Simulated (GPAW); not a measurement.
# Calculated records

**Quasiparticle gap of ZrSe2 (2H monolayer) in GPAW**

The cell holds 3 atoms: 1 Zr and 2 Se. Cell: a = 3.606 Å, b = 3.606 Å, c = 14.800 Å, α = 90.0°, β = 90.0°, γ = 120.0°. Vacuum lies along c.

```yaml
method: DFT, LDA, plane waves, PAW (and 1 further level or step)
program: GPAW 26.7.0
settings_of_one_run: cutoff 550 eV, GPAW PAW setups 1.2.1 data release, 9×9×1 k-mesh
cost: 5 runs, 5.4 min in all on 8 MPI ranks of Intel Xeon 6975P-C (Granite Rapids), shared host (the runs of this entry)
notes: Values taken over the cell’s volume include its vacuum. The start is a generated structure, not a measured one. Limits: no spin-orbit coupling. Bands and cutoff are finite, so the gap is not at the basis limit. The miss can reach some tenths of an eV and take either sign; the mesh is an error of its own.
lda_gap: 0.66 eV, indirect
g0w0_gap_on_the_mesh: 1.87 eV
g0w0_gap_over_the_zone_rigid_shift: 1.84 eV
gw_settings: 9×9×1 mesh, 125 bands, screening to 48 eV, full frequency, Hilbert transform
known_limits: not at the basis limit; no spin-orbit coupling
```

G0W0 moves the gap on the mesh from 0.69 eV to 1.87 eV (+1.18 eV), with Z of 0.71 and 0.71 at the edges. The mesh misses the band edges by 0.03 eV in all; a rigid shift gives 1.84 eV for the zone.

[Paths, hosts, dates, memory and timing lines, banners, echoed tables and standing remarks are left out of the program output.]

[Logs are printed without paths, hosts, clocks, repeated set-up lines and the standing remarks that a program may print on its own settings, such as how far it seeks lower states.]

[Runs of the session that timed out or met a known fault of the program may be left out.]

[Hosts, paths, dates, database ids (printed as entryN), source tags and the programs' standing remarks are cut or masked in the printed files.]
